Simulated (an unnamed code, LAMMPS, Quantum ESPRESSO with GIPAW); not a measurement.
# What 11B and 39K NMR sees in a model borate glass

The model is a borate glass of 41 atoms, B14K4O23, relaxed by DFT.

```xyz
41
Lattice="8.6146 -0.6494 1.0237 -0.6494 7.3319 -0.2113 1.0237 -0.2113 8.3158" Properties=species:S:1:pos:R:3 pbc="T T T"
B     1.4852    3.4392    2.5075
B     4.0071    4.7936    6.9279
B     3.2586    6.5212    3.3912
B     3.0061    5.0336    1.1949
B     1.8163    0.6442    2.7416
B     5.1179    6.5085    5.2918
B     2.7948   -0.0472    8.4621
B     1.2735    5.1203    4.3908
B     0.3419    2.1431    6.1584
B     8.1214    3.0017    9.2151
B     8.3471   -0.2001    5.3798
B     4.4378    0.9286    6.8729
B     2.8555    2.6709    6.4216
B     0.8164    5.4977    6.8887
K     6.8782    3.3720    5.6549
K     6.7464    5.7200    2.6300
K     4.2658    2.7629    3.4530
K     5.2253    0.5157    0.9751
O     1.6253    2.1285    2.7073
O     8.2324    0.9785    6.1394
O     4.6599    5.1407    5.7981
O     4.0685    2.0297    6.1063
O     1.7048    1.9936    6.1843
O     9.4587   -0.5966    4.7181
O     3.7120    5.6398    2.1801
O     3.8171    0.8345    8.1255
O     6.5907    6.3211    5.1201
O     8.1998    2.0154    8.1956
O     0.7698    4.2199    3.4395
O     4.4114    5.1761    8.1963
O     5.4918    0.1566    6.5879
O     4.5250    6.8893    4.0311
O     2.4266    5.7678    4.3144
O     1.6229    6.5795    7.1533
O     3.2056    0.3597    3.0335
O     0.5175    5.1036    5.5897
O     6.3870    3.0121    1.9886
O     1.3312    0.0496    1.4079
O     2.8820    3.9552    6.8349
O     8.7570    4.2405    8.9464
O     2.0763    4.0430    1.3951
```

Atoms are numbered through the whole cell, in this order.

| atom | surroundings | further | mean bond (Å) | bridge angle (°) |
| --- | --- | --- | --- | --- |
| B1 | B[3] | next 3 B | 1.380 | 146 |
| B2 | B[3] | next 3 B | 1.381 | 131 |
| B3 | B[4] | next 4 B | 1.491 | 135 |
| B4 | B[3] | next 3 B | 1.381 | 134 |
| B5 | B[4] | next 4 B | 1.492 | 144 |
| B6 | B[4] | next 4 B | 1.489 | 133 |
| B7 | B[3] | next 3 B | 1.379 | 133 |
| B8 | B[3] | next 3 B | 1.382 | 134 |
| B9 | B[3] | next 3 B | 1.370 | 140 |
| B10 | B[3] | next 2 B | 1.385 | 142 |
| B11 | B[3] | next 3 B | 1.378 | 135 |
| B12 | B[3] | next 3 B | 1.377 | 125 |
| B13 | B[3] | next 3 B | 1.371 | 129 |
| B14 | B[3] | next 3 B | 1.380 | 137 |
| K15 | K[7] | - | 2.917 | - |
| K16 | K[7] | - | 2.803 | - |
| K17 | K[8] | - | 3.009 | - |
| K18 | K[8] | - | 2.905 | - |

**Question.** What NMR parameters does DFT with PBE give for these sites (GIPAW shieldings, PAW field gradients)?

To turn shieldings into shifts, lines fitted to measured solids are used. 11B: δ = (94.1 − σ) / 0.982, zero at BF3·OEt2, fitted to 4 measured sites in BN, Ca(BH4)2, CaB2Si2O8 and Na2Al2B2O7, with a scatter of 0.19 ppm (standard error over the points kept). Those crystals were relaxed in atoms and cell by the unnamed code on the PAW set used for this model (soft_1). The σ that goes into the line is σ_iso plus the shape term of a spherical sample, 7.6 ppm here. NaBH4 (an ordered model of a disordered phase, 8 ppm off the line) was left out of the boron fit.

σ_iso holds no macroscopic shape term. C_Q is for 11B and 39K.

| atom | σ_iso (ppm) | span (ppm) | δ_iso (ppm) | C_Q (MHz) | η_Q |
| --- | --- | --- | --- | --- | --- |
| B1 | 76.3 | 22.8 | 10.3 | 2.36 | 0.23 |
| B2 | 71.1 | 29.9 | 15.7 | 2.64 | 0.36 |
| B3 | 87.6 | 13.4 | -1.1 | -0.72 | 0.94 |
| B4 | 72.8 | 28.1 | 13.9 | 2.39 | 0.33 |
| B5 | 89.0 | 15.9 | -2.5 | -0.71 | 0.90 |
| B6 | 87.9 | 17.1 | -1.4 | -0.75 | 0.36 |
| B7 | 74.6 | 38.5 | 12.1 | 2.18 | 0.42 |
| B8 | 75.7 | 38.0 | 11.0 | 2.30 | 0.29 |
| B9 | 76.0 | 6.9 | 10.7 | 2.43 | 0.18 |
| B10 | 73.6 | 78.6 | 13.1 | -2.09 | 1.00 |
| B11 | 73.8 | 25.9 | 13.0 | 2.44 | 0.40 |
| B12 | 70.2 | 30.8 | 16.6 | 2.66 | 0.29 |
| B13 | 73.3 | 18.0 | 13.5 | 2.37 | 0.08 |
| B14 | 74.7 | 5.4 | 12.0 | 2.47 | 0.02 |
| K15 | 1220.4 | 48.2 | - | 4.08 | 0.65 |
| K16 | 1177.5 | 58.4 | - | 6.79 | 0.84 |
| K17 | 1192.1 | 59.8 | - | -4.29 | 0.46 |
| K18 | 1201.4 | 53.5 | - | 4.45 | 0.82 |

Higher coordination shields B: the mean shift drops by 15 ppm for each further neighbour. Planar BO3 has the far larger coupling (P_Q 2.5 against 0.8 MHz), which broadens its line and pulls it towards the narrow BO4 line, the more so the weaker the magnet. A cell this small, quenched at 100 K/ps, samples local units but gives no reliable shares of them. Strain and the lack of motion tend to raise the couplings of tetrahedral and modifier sites above measured ones. The response used a single k-point, (¼, ¼, ¼). In tests on three oxide cells of about 25 atoms that left errors of 1 to 3.5 ppm on Si and Al, under 1 ppm on B, Li and H and 5 to 12 ppm on O (r.m.s., against a shifted 2×2×2 mesh); other nuclei were not tested. Spans missed by up to 10 ppm on Si and Al and by tens of ppm on O, so none are given for anions.

Wall times in the study that this comes from, which may hold more runs than are used here (PBE, K4B14O23, 41 atoms), on shared hosts:

| program | run | k-mesh | cutoff | hardware | wall time |
| --- | --- | --- | --- | --- | --- |
| unnamed code | SCF and fields at the nuclei | 2×2×2 | 420 eV | 4 threads of Arm Neoverse V1 | 23 s |

Each time is that of one step. Some steps read the files of earlier runs, which need not all be listed here.

[Logs are printed without paths, hosts, clocks, repeated set-up lines and the standing remarks that a program may print on its own settings, such as how far it seeks lower states.]

[Hosts, paths, dates, database ids (printed as entryN), source tags and the programs' standing remarks are cut or masked in the printed files.]

[Where a shifted k mesh is named, it is that of the shielding runs; field gradients and relaxations by the unnamed code can have run on the unshifted mesh.]

[This study's Quantum ESPRESSO runs used a patched development version (8.0dev).]
